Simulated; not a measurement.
# Electron–phonon scattering in ZnNi in the L10 ordering

How good a conductor is ZnNi in the L10 ordering when only phonons scatter, and how much computing does the answer need?

Calculated with an electronic-structure code; DFT PBEsol, scalar-relativistic, plane waves, PAW.

The structure was built from a prototype and need not be the compound's stable phase.

**1. Set-up**

The structure is tetragonal, space group P4/mmm (No. 123). The conventional cell has a = 2.640 Å, b = 2.640 Å, c = 3.734 Å, α = 90.00°, β = 90.00°, γ = 90.00°. Ni has 4 Ni at 2.64 Å and 8 Zn at 2.64 Å nearest. Nearest to Zn lie 4 Zn at 2.64 Å and 8 Ni at 2.64 Å. Farther neighbours are not listed.

As a file:

```cif
data_structure
_symmetry_space_group_name_H-M 'P4/mmm'
_symmetry_Int_Tables_number 123
_cell_length_a 2.6403
_cell_length_b 2.6403
_cell_length_c 3.7340
_cell_angle_alpha 90.000
_cell_angle_beta 90.000
_cell_angle_gamma 90.000
_cell_volume 26.03
loop_
_atom_site_label
_atom_site_type_symbol
_atom_site_symmetry_multiplicity
_atom_site_Wyckoff_symbol
_atom_site_fract_x
_atom_site_fract_y
_atom_site_fract_z
_atom_site_occupancy
Ni1 Ni 1 a 0.00000 0.00000 0.00000 1
Zn1 Zn 1 d 0.50000 0.50000 0.50000 1
```

**2. Rough relaxation**

The start is far from rest, so a relaxation with loose thresholds does the first part.

Contents of input.yaml:

```yaml
crystal:
  lattice:
    - [2.64027, 0.0, 0.0]
    - [0.0, 2.64027, 0.0]
    - [0.0, 0.0, 3.73395]
  atoms:
    - { symbol: Ni, position: [0.0, 0.0, 0.0] }
    - { symbol: Zn, position: [0.5, 0.5, 0.5] }
kpoints:
  mp_grid: { grid: [8, 8, 6] }
hamiltonian:
  xc: pbesol
scf:
  occupations: { method: gaussian, width: 0.1 }
output:
  forces: true
  stress: true
  eigenvalues: true
relax:
  adjacent_minimum: "off"
  f_tol: 0.05
  max_steps: 80
  cell: { stress_tol: 0.5 }
```

Launch:

```console
> dft run input.yaml --threads 4 --pin off --max-ram 8192MiB --backend cpu --events-out ev --progress --plain --runs-dir out
```

Numbers of over 12 decimals in the logs are rounded to 6 here.

What it wrote:

```text
The last accepted step is kept in <dir> (removed where the run ends without a failure and the disk answers)
Engine: dft, x86_64-unknown-linux-gnu
Pseudopotentials: kind: paw
Pseudopotential: Ni, paw, valence charge 18, recommended cutoff 420 eV (normal), Ni.paw
Pseudopotential: Zn, paw, valence charge 12, recommended cutoff 420 eV (normal), Zn.paw
Functional definition: PBEsol
  exchange = pbesol_x
  correlation = pbesol_c
Crystal: 2 atoms, lattice volume = 26.029 Å³
Basis set: ecut = 420 eV, 513 PW (Γ), exchange–correlation on 36×36×50 points (8 copies of the dense FFT grid, shifted against one another)
Bands: 19, of which v1, the nominal top of the filled ones, is band 15 counted from 1 (14 counted from 0)
Symmetry: 16 space group operations
Space group: P4/mmm (ITA 123), of the structure as read, at distance tolerance 3.0e-5 Å
k-points: 60 of 384
Non-local potential: Ni, projectors of the file, l = 0: 3, l = 1: 2, l = 2: 3, l = 3: 1
Non-local potential: Zn, projectors of the file, l = 0: 2, l = 1: 2, l = 2: 3, l = 3: 1
PAW form: soft (Blöchl's): semilocal exchange-correlation on the pseudo side does not see the compensation charge
PAW frozen core: Ni, regenerated for the run's functional, and the local potential with it (the file was generated under x = pbe(κ = 0.804, μ = 0.219515), c = pbe(β = 0.066725))
PAW frozen core: Zn, regenerated for the run's functional, and the local potential with it (the file was generated under x = pbe(κ = 0.804, μ = 0.219515), c = pbe(β = 0.066725))
PAW one-centre angular grid: Ni, 590 points (default); XC on 64 Gauss nodes
PAW one-centre angular grid: Zn, 590 points (default); XC on 64 Gauss nodes
Initial density: superposition of atomic densities (neutral atoms: chi_scale 0, normalization atom), corrected by the library's trained network
Initial wavefunctions: pseudopotential atomic-orbital guess
Functional: x = pbesol(κ = 0.804, μ = 0.123457), c = pbesol(β = 0.046)
SCF iter   1: F=—  HF=-9086.212539 eV  |F-HF|=—  |Δ(HF+E_count)|=         —  Δρ=2.17e-2  dr2=7.36e-2  ethr=1.77e-3  ⟨swp⟩=5.3  Hψ=4990  notcnv=0
preconditioner: auto → none  [insulator: Δε(μ)=0.139 eV  Ē_g=10.680 eV  σ=0.100 eV  W_gap=0.61  n_scr=6 (ndim 8)  ℏωp=34.1 eV  f_vac=0.000  D(μ)=0.39/eV (n_scr^D=0)  ε∞_Penn≈11.2]
SCF iter   2: F=—  HF=-9086.203520 eV  |F-HF|=—  |Δ(HF+E_count)|=   9.02e-3  Δρ=5.48e-3  dr2=6.49e-3  ethr=2.45e-4  ⟨swp⟩=2.0  Hψ=1862  notcnv=0  defer=5
SCF iter   3: F=—  HF=-9086.202900 eV  |F-HF|=—  |Δ(HF+E_count)|=   6.19e-4  Δρ=1.46e-3  dr2=2.86e-4  ethr=2.16e-5  ⟨swp⟩=2.2  Hψ=1786  notcnv=0  defer=5
SCF iter   4: F=—  HF=-9086.202820 eV  |F-HF|=—  |Δ(HF+E_count)|=   8.07e-5  Δρ=3.56e-4  dr2=2.03e-5  ethr=9.55e-7  ⟨swp⟩=2.1  Hψ=1554  notcnv=0  defer=5
SCF iter   5: F=—  HF=-9086.202804 eV  |F-HF|=—  |Δ(HF+E_count)|=   1.56e-5  Δρ=7.06e-5  dr2=3.98e-7  ethr=6.75e-8  ⟨swp⟩=2.1  Hψ=1516  notcnv=0  defer=5
SCF iter   6: F=-9086.202805 eV  HF=-9086.202805 eV  |F-HF|=1.12e-8  |Δ(HF+E_count)|=   8.46e-7  Δρ=8.67e-6  dr2=1.53e-8  ethr=3.33e-10  ⟨swp⟩=6.5  Hψ=5592  notcnv=0
SCF 1 converged in 6 iterations: F = -9086.202805 eV  dr2 = 1.53e-8
  greatest PAW one-centre occupation: 1.001 electrons in one spin orbital (limit 2), on the Ni atom at site 0 (counted from 0), in its partial waves of l = 1
relax step   1: F+E_penalty+E_count = -9086.20280494 eV  Δ(F+E_penalty+E_count) = +0.000e0 eV  max|allowed force component| = 1.627e-30 eV/Å  Δτ_max = 0.0000 Å  P = -15.632 GPa  Ω = 26.029 Å³  (6 SCF iters, dr2 threshold 1.00e-7 eV, accepted)
Crystal: 2 atoms, lattice volume = 24.018 Å³
Basis set: ecut = 420 eV, 487 PW (Γ), exchange–correlation on 36×36×50 points (8 copies of the dense FFT grid, shifted against one another)
Initial density: handed on by an earlier stage of this run
Initial wavefunctions: those handed on with the density
iter 1 solved again at ethr=6.98e-5 eV; its pass at ethr=3.10e-3 eV (dr2=2.09e-2 eV) is discarded
SCF iter   1: F=—  HF=-9086.381859 eV  |F-HF|=—  |Δ(HF+E_count)|=         —  Δρ=1.01e-2  dr2=2.12e-2  ethr=6.98e-5  ⟨swp⟩=1.6  Hψ=7413  notcnv=0
preconditioner: auto → none  [insulator: Δε(μ)=0.119 eV  Ē_g=11.277 eV  σ=0.100 eV  W_gap=0.53  n_scr=6 (ndim 8)  ℏωp=35.5 eV  f_vac=0.000  D(μ)=0.44/eV (n_scr^D=2)  ε∞_Penn≈10.9]
SCF iter   2: F=—  HF=-9086.376005 eV  |F-HF|=—  |Δ(HF+E_count)|=   5.85e-3  Δρ=1.69e-3  dr2=3.07e-4  ethr=6.98e-5  ⟨swp⟩=2.0  Hψ=2015  notcnv=0
SCF iter   3: F=—  HF=-9086.375405 eV  |F-HF|=—  |Δ(HF+E_count)|=   6.00e-4  Δρ=1.17e-3  dr2=2.73e-4  ethr=1.02e-6  ⟨swp⟩=2.6  Hψ=2445  notcnv=0
SCF iter   4: F=—  HF=-9086.375323 eV  |F-HF|=—  |Δ(HF+E_count)|=   8.24e-5  Δρ=1.98e-4  dr2=5.59e-6  ethr=9.12e-7  ⟨swp⟩=2.3  Hψ=1480  notcnv=0
SCF iter   5: F=—  HF=-9086.375319 eV  |F-HF|=—  |Δ(HF+E_count)|=   3.81e-6  Δρ=5.20e-5  dr2=1.96e-7  ethr=1.86e-8  ⟨swp⟩=2.1  Hψ=1781  notcnv=0
SCF iter   6: F=-9086.375320 eV  HF=-9086.375320 eV  |F-HF|=2.08e-8  |Δ(HF+E_count)|=   4.09e-7  Δρ=1.21e-5  dr2=1.47e-8  ethr=6.55e-10  ⟨swp⟩=6.6  Hψ=5767  notcnv=0
SCF 2 converged in 6 iterations: F = -9086.375320 eV  dr2 = 1.47e-8
relax step   2: F+E_penalty+E_count = -9086.37531968 eV  Δ(F+E_penalty+E_count) = -1.725e-1 eV  max|allowed force component| = 4.733e-30 eV/Å  Δτ_max = 0.0000 Å  P = -6.849 GPa  Ω = 24.018 Å³  energy of the carried Pulay correction = +1.013e-3 eV  (6 SCF iters, dr2 threshold 2.00e-7 eV, accepted)
Crystal: 2 atoms, lattice volume = 22.530 Å³
Basis set: ecut = 420 eV, 447 PW (Γ), exchange–correlation on 36×36×50 points (8 copies of the dense FFT grid, shifted against one another)
iter 1 solved again at ethr=6.13e-5 eV; its pass at ethr=3.10e-3 eV (dr2=1.84e-2 eV) is discarded
SCF iter   1: F=—  HF=-9086.424110 eV  |F-HF|=—  |Δ(HF+E_count)|=         —  Δρ=9.27e-3  dr2=1.80e-2  ethr=6.13e-5  ⟨swp⟩=2.1  Hψ=8852  notcnv=0
preconditioner: auto → none  [metal: Δε(μ)=0.081 eV  Ē_g=11.761 eV  σ=0.100 eV  W_gap=0.38  n_scr=6 (ndim 8)  ℏωp=36.7 eV  f_vac=0.000  D(μ)=0.62/eV (n_scr^D=2)]
SCF iter   2: F=—  HF=-9086.419832 eV  |F-HF|=—  |Δ(HF+E_count)|=   4.28e-3  Δρ=1.78e-3  dr2=3.71e-4  ethr=6.00e-5  ⟨swp⟩=2.1  Hψ=2012  notcnv=0
SCF iter   3: F=—  HF=-9086.419332 eV  |F-HF|=—  |Δ(HF+E_count)|=   5.00e-4  Δρ=1.18e-3  dr2=2.82e-4  ethr=1.24e-6  ⟨swp⟩=3.0  Hψ=2512  notcnv=0
SCF iter   4: F=—  HF=-9086.419259 eV  |F-HF|=—  |Δ(HF+E_count)|=   7.31e-5  Δρ=1.44e-4  dr2=1.16e-6  ethr=9.39e-7  ⟨swp⟩=2.1  Hψ=1488  notcnv=0
SCF iter   5: F=—  HF=-9086.419257 eV  |F-HF|=—  |Δ(HF+E_count)|=   1.45e-6  Δρ=4.81e-5  dr2=2.70e-7  ethr=3.88e-9  ⟨swp⟩=2.9  Hψ=2365  notcnv=0
SCF iter   6: F=-9086.419257 eV  HF=-9086.419257 eV  |F-HF|=1.05e-8  |Δ(HF+E_count)|=   6.32e-8  Δρ=9.05e-6  dr2=8.87e-9  ethr=6.67e-10  ⟨swp⟩=8.1  Hψ=6567  notcnv=0
SCF 3 converged in 6 iterations: F = -9086.419257 eV  dr2 = 8.87e-9
relax step   3: F+E_penalty+E_count = -9086.41925730 eV  Δ(F+E_penalty+E_count) = -4.394e-2 eV  max|allowed force component| = 1.479e-31 eV/Å  Δτ_max = 0.0000 Å  P = +3.355 GPa  Ω = 22.530 Å³  energy of the carried Pulay correction = +1.818e-3 eV  (6 SCF iters, dr2 threshold 2.00e-7 eV, accepted)
[...]
relax step   4: F+E_penalty+E_count = -9086.42791112 eV  Δ(F+E_penalty+E_count) = -8.654e-3 eV  max|allowed force component| = 1.578e-30 eV/Å  Δτ_max = 0.0000 Å  P = +1.582 GPa  Ω = 22.738 Å³  energy of the carried Pulay correction = +1.704e-3 eV  (6 SCF iters, dr2 threshold 2.00e-7 eV, accepted)
[...]
relax step   5: F+E_penalty+E_count = -9086.43725636 eV  Δ(F+E_penalty+E_count) = -9.345e-3 eV  max|allowed force component| = 9.861e-32 eV/Å  Δτ_max = 0.0000 Å  P = +0.216 GPa  Ω = 22.897 Å³  energy of the carried Pulay correction = +1.624e-3 eV  (6 SCF iters, dr2 threshold 2.00e-7 eV, accepted)
[...]
relax step   6: F+E_penalty+E_count = -9086.43785718 eV  Δ(F+E_penalty+E_count) = -6.008e-4 eV  max|allowed force component| = 2.051e-29 eV/Å  Δτ_max = 0.0000 Å  P = -0.030 GPa  Ω = 22.932 Å³  energy of the carried Pulay correction = +1.603e-3 eV  (6 SCF iters, dr2 threshold 2.00e-7 eV, accepted)
Basis set: ecut = 420 eV, 455 PW (Γ), exchange–correlation on 36×36×48 points (8 copies of the dense FFT grid, shifted against one another)
Initial wavefunctions: pseudopotential atomic-orbital guess (no wavefunctions were taken with the density)
iter 1 solved again at ethr=1.37e-7 eV; its pass at ethr=3.10e-3 eV (dr2=4.12e-5 eV) is discarded
SCF iter   1: F=—  HF=-9086.436262 eV  |F-HF|=—  |Δ(HF+E_count)|=         —  Δρ=3.05e-4  dr2=4.36e-6  ethr=1.37e-7  ⟨swp⟩=3.1  Hψ=8207  notcnv=0
preconditioner: auto → none  [metal: Δε(μ)=0.016 eV  Ē_g=11.672 eV  σ=0.100 eV  W_gap=0.09  n_scr=6 (ndim 8)  ℏωp=36.4 eV  f_vac=0.000  D(μ)=0.51/eV (n_scr^D=2)]
SCF iter   2: F=—  HF=-9086.436260 eV  |F-HF|=—  |Δ(HF+E_count)|=   2.17e-6  Δρ=2.29e-4  dr2=4.57e-6  ethr=1.45e-8  ⟨swp⟩=2.0  Hψ=2015  notcnv=0
SCF iter   3: F=—  HF=-9086.436260 eV  |F-HF|=—  |Δ(HF+E_count)|=   1.62e-7  Δρ=1.00e-4  dr2=1.36e-6  ethr=1.45e-8  ⟨swp⟩=2.0  Hψ=1614  notcnv=0
SCF iter   4: F=—  HF=-9086.436258 eV  |F-HF|=—  |Δ(HF+E_count)|=   2.20e-6  Δρ=1.33e-5  dr2=1.78e-8  ethr=4.54e-9  ⟨swp⟩=2.0  Hψ=1603  notcnv=0
SCF iter   5: F=—  HF=-9086.436258 eV  |F-HF|=—  |Δ(HF+E_count)|=   4.33e-9  Δρ=5.02e-6  dr2=2.35e-9  ethr=5.94e-11  ⟨swp⟩=2.0  Hψ=1527  notcnv=0
SCF iter   6: F=-9086.436258 eV  HF=-9086.436258 eV  |F-HF|=7.28e-12  |Δ(HF+E_count)|=   1.09e-9  Δρ=3.80e-7  dr2=1.48e-11  ethr=6.67e-12  ⟨swp⟩=4.6  Hψ=4092  notcnv=0
SCF 7 converged in 6 iterations: F = -9086.436258 eV  dr2 = 1.48e-11
relax step   7: F+E_penalty+E_count = -9086.43625777 eV  Δ(F+E_penalty+E_count) = +1.599e-3 eV  max|allowed force component| = 1.933e-29 eV/Å  Δτ_max = 0.0000 Å  P = -0.017 GPa  Ω = 22.932 Å³  stress off target by 6.09e-2 GPa  SCF on the basis re-selected at this cell (its energy is not comparable with the rows above)  (6 SCF iters)
basis re-selected at this cell: Δ(F+E_penalty+E_count) = +1.599e-3 eV, ΔP = +0.012 GPa vs the last step (what re-selecting the basis moved, of the pressure what is left beyond the Pulay correction that the steps carried, after the strain that the cell walked since its last selection, with what the two solves' SCF thresholds leave and, on support functions, any second-order correction that the steps lacked; it is no measure of the basis error at this ecutwfc). The dense FFT grid was sized anew with the basis: this SCF ran on 18×18×24 points, the steps before it on 18×18×25, so part of this shift can come from that change (see relax.cell in the input reference). [rest of the remark cut]
SCF converged after 6 iterations
Free energy (F): -9086.436258 eV
Harris-Foulkes:  -9086.436258 eV  (|F-HF|=7.28e-12)
Internal energy: -9086.433683 eV  (E = F + TS)
E sigma→0 (E₀):  -9086.434971 eV
Entropy (-TS):   -0.002574 eV (-1.287 meV/atom)
Fermi energy:    15.817940 eV
--- Per-component energies (eV) ---
  E_band       = -210.871367
  E_kinetic    = 418.202826
  E_local      = -5024.142586  (includes V_loc(G=0)·N_el)
  E_nonlocal   = 1251.143972
  E_hartree    = 2113.841338
  E_xc         = -222.283057
  E_vxc        = -164.582799  (∫ρ·V_xc dr)
  E_paw        = -3385.227229  (= ΣΔE_a)
  E_vpaw       = -919.175534  (= ΣTr[D̂ρ^β])
  E_aug_tail   = 0.000120  (compensation charges beyond the density's cutoff)
  E_ewald      = -4238.963711
  E_core_change = 0.994644  (= ΣΔE_core)
  E_smearing   = -0.002574  (= −TS)
  E_closure    = -0.000000  (closes the sum)
  Σ components = -9086.436258   (vs F -9086.436258, Δ=0.00e0)
--- Forces (eV/Å), atoms counted from 1 ---
  atom   1  Ni    -0.00000000    -0.00000000     0.00000000
  atom   2  Zn    -0.00000000     0.00000000     0.00000000
  max |Σ_I F_I| component: 3.71e-29 eV/Å
--- Stress (GPa, compression-positive) ---
       -0.056686       0.000000       0.000000
        0.000000      -0.056686       0.000000
        0.000000       0.000000       0.060945
  P = ⅓ Tr σ = -0.0175 GPa (-0.175 kbar)
--- Band table (eV; the first three rows and the last of 60) ---
  k-point 0: bands = [... 11 lower, 13.5824, 14.9175, 14.9175, 15.1907, 18.9814, 25.2688, 25.8317, 25.8317]
  k-point 1: bands = [... 11 lower, 13.3487, 14.7903, 14.7903, 15.1795, 16.9903, 26.4797, 26.4797, 28.1006]
  k-point 2: bands = [... 11 lower, 13.2493, 14.5521, 14.5521, 15.1251, 15.1570, 28.2490, 28.2490, 31.2835]
  k-point 59: bands = [... 11 lower, 12.5983, 15.0126, 15.6067, 21.3233, 21.3722, 21.3722, 21.4322, 21.4322]
--- Relaxed structure (6 steps of the walk, 6 accepted, 1 SCFs on fresh bases) ---
  F+E_penalty+E_count = -9086.43625777 eV   max|allowed force component| = 1.933e-29 eV/Å   (the final SCF, on the basis selected at the relaxed cell)
  cell:  # Å, volume = 22.9324 Å³
    - [2.663719, 0, 0.0]
    - [0, 2.663719, 0.0]
    - [0.0, 0.0, 3.232013]
  atoms:
    - { symbol: Ni, position: [0, 0, 0.0] }
    - { symbol: Zn, position: [0.500000, 0.500000, 0.500000] }
```

The job ended after 5.3 s (4 threads of Intel Xeon Platinum 8259CL at 2.50GHz (Skylake/Cascade Lake), shared host; peak memory 0.41 GiB; 17 s of CPU time).

Relaxation path:

```tsv
step	energy less that of the first step (eV)	largest force component (eV/Å)	pressure (GPa)	volume (Å³)
1	0.0000	0.0000	-15.63	26.03
2	-0.1725	0.0000	-6.85	24.02
3	-0.2165	0.0000	3.35	22.53
4	-0.2251	0.0000	1.58	22.74
5	-0.2345	0.0000	0.22	22.90
6	-0.2351	0.0000	-0.03	22.93
7*	-0.2335	0.0000	-0.02	22.93
```

Relaxation steps marked * repeat the geometry before them on a plane-wave basis chosen anew for their cell, so energy and pressure can jump there.

Forces are held to the 16 operations that the run works with; a distortion that breaks them can't arise in this run.

```tsv
cell as run	before	after	change
a (Å)	2.640	2.664	+0.9 %
b (Å)	2.640	2.664	+0.9 %
c (Å)	3.734	3.232	-13.4 %
volume (Å³/atom)	13.01	11.47	-11.9 %
```

Final coordinates:

```xyz
2
Lattice="2.6637 0.0000 0.0000 0.0000 2.6637 0.0000 0.0000 0.0000 3.2320" Properties=species:S:1:pos:R:3 pbc="T T T"
Ni    0.0000    0.0000    0.0000
Zn    1.3319    1.3319    1.6160
```

Numbers from this step:

| Property | Result |
| --- | --- |
| pressure | -0.01748 GPa |
| volume per atom | 11.47 Å³ |
| metallic on mesh | yes |
| gap on the k-mesh | 0 eV |

The largest force is now zero by symmetry and the largest stress component 0.061 GPa.

**3. Relaxation**

Lattice constant and positions set the bands and the force constants, so the cell is relaxed first.

Contents of input.yaml:

```yaml
crystal:
  lattice:
    - [2.66371937, 0.0, 0.0]
    - [0.0, 2.66371937, 0.0]
    - [0.0, 0.0, 3.2320128882]
  atoms:
    - { symbol: Ni, position: [0.0, 0.0, 0.0] }
    - { symbol: Zn, position: [0.5, 0.5, 0.5] }
kpoints:
  mp_grid: { grid: [12, 12, 10] }
hamiltonian:
  xc: pbesol
scf:
  occupations: { method: gaussian, width: 0.1 }
output:
  forces: true
  stress: true
  eigenvalues: true
  write_density: true
  write_potential: true
  elf: true
  volumetric_format: npy
relax:
  adjacent_minimum: "off"
  f_tol: 0.005
  max_steps: 80
  cell: { stress_tol: 0.05 }
```

What it wrote:

```text
[the first part of the log is left out]
  E_xc         = -222.288796
  E_vxc        = -164.590115  (∫ρ·V_xc dr)
  E_paw        = -3385.191017  (= ΣΔE_a)
  E_vpaw       = -919.114596  (= ΣTr[D̂ρ^β])
  E_aug_tail   = 0.000167  (compensation charges beyond the density's cutoff)
  E_ewald      = -4238.738227
  E_core_change = 0.994644  (= ΣΔE_core)
  E_smearing   = -0.002159  (= −TS)
  E_closure    = -0.000000  (closes the sum)
  Σ components = -9086.429325   (vs F -9086.429325, Δ=0.00e0)
[...]
--- Stress (GPa, compression-positive) ---
       -0.004875       0.000000       0.000000
        0.000000      -0.004875       0.000000
        0.000000       0.000000      -0.009601
  P = ⅓ Tr σ = -0.0065 GPa (-0.065 kbar)
--- Band table (eV; the first three rows and the last of 168) ---
[...]
--- Relaxed structure (3 steps of the walk, 3 accepted, 1 SCFs on fresh bases) ---
[...]
cell:  # Å, volume = 22.9328 Å³
    - [2.658666, 0, 0.0]
    - [0, 2.658666, 0.0]
    - [0.0, 0.0, 3.244362]
  atoms:
    - { symbol: Ni, position: [0, 0, 0.0] }
    - { symbol: Zn, position: [0.5, 0.5, 0.5] }
```

Elapsed: 5.7 s, on 4 threads; peak memory 0.48 GiB.

The steps of the relaxation:

```tsv
step	energy less that of the first step (eV)	largest force component (eV/Å)	pressure (GPa)	volume (Å³)
1	0.0000	0.0000	-0.01	22.93
2	0.0000	0.0000	0.00	22.93
3	-0.0001	0.0000	-0.01	22.93
4	-0.0001	0.0000	-0.01	22.93
```

The log counts 1 steps on a newly chosen plane-wave basis, not all of them marked here; energy and pressure can jump at such steps.

```tsv
conventional cell, symmetrised	before	after	change
a (Å)	2.664	2.659	-0.2 %
b (Å)	2.664	2.659	-0.2 %
c (Å)	3.232	3.244	+0.4 %
volume (Å³/atom)	11.47	11.47	+0.0 %
```

Final coordinates:

```xyz
2
Lattice="2.6587 0.0000 0.0000 0.0000 2.6587 0.0000 0.0000 0.0000 3.2444" Properties=species:S:1:pos:R:3 pbc="T T T"
Ni    0.0000    0.0000    0.0000
Zn    1.3293    1.3293    1.6222
```

Numbers from this step:

* pressure: -0.006451 GPa

Electrostatic potential energy in the ac plane at fractional y = 0.000, with atoms of Ni within 0.2 Å of it. With pseudopotentials it is smooth inside the atoms' cores, unlike the true potential.

Ten even steps from '0' (-56 eV) to '9' (18 eV):
```
00136899986310
01257999997521
33578999998753
66789999999876
88999999999998
99999999999999
99999999999999
99999999999999
99999999999999
99999999999999
99999999999999
88999999999998
66789999999876
33578999998753
01257999997521
00136899986310
00036899986300
```
Columns run along a (2.7 Å; values clipped at the 3rd and 97th percentile), rows up along c (3.2 Å). Atoms in or near the plane, at fractional coordinates: Ni at (0.00, 0.00).

Valence density in the ac plane at fractional y = 0.000, with atoms of Ni within 0.2 Å of it. It is the smooth field of the valence electrons, not physical close to the nuclei.

Ten steps, logarithmic in the rise over the least value, from '_' (0 e/Å³) to '@' (61 e/Å³):
```
@@%%**==..__________..==**%%
##**++--..__________..--++**
====--..______________..--==
::::..__________________..::
____________________________
____________________________
____________________________
____________________________
____________________________
____________________________
____________________________
____________________________
::::..__________________..::
====--..______________..--==
##**++--..__________..--++**
@@%%**==..__________..==**%%
@@@@##==::__________::==##@@
```
Columns run along a (2.7 Å), rows up along c (3.2 Å). Atoms in or near the plane, at fractional coordinates: Ni at (0.00, 0.00).

ELF in the ac plane at fractional y = 0.000, with atoms of Ni within 0.2 Å of it. It is the smooth field of the valence electrons, not physical close to the nuclei.

Ten even steps from '_' (0.16) to '@' (0.73):
```
%%##==::____..::..____::==##
++==--..____..::..____..--==
::::..______::::::______..::
..________..::--::..________
________..::------::..______
______..::::::::::::::..____
......::::::::::::::::::....
......::::::......::::::....
......::::::......::::::....
......::::::::::::::::::....
______..::::::::::::::..____
________..::------::..______
..________..::--::..________
::::..______::::::______..::
++==--..____..::..____..--==
%%##==::____..::..____::==##
@@%%++::____..::..____::++%%
```
Columns run along a (2.7 Å), rows up along c (3.2 Å). Atoms in or near the plane, at fractional coordinates: Ni at (0.00, 0.00).

The largest force is now zero by symmetry and the largest stress component 0.0096 GPa.

(Continued in part 2 of 4.)

[Logs are printed without paths, hosts, clocks, repeated set-up lines and the standing remarks that a program may print on its own settings, such as how far it seeks lower states.]

[Hosts, paths, dates, database ids (printed as entryN), source tags and the programs' standing remarks are cut or masked in the printed files.]
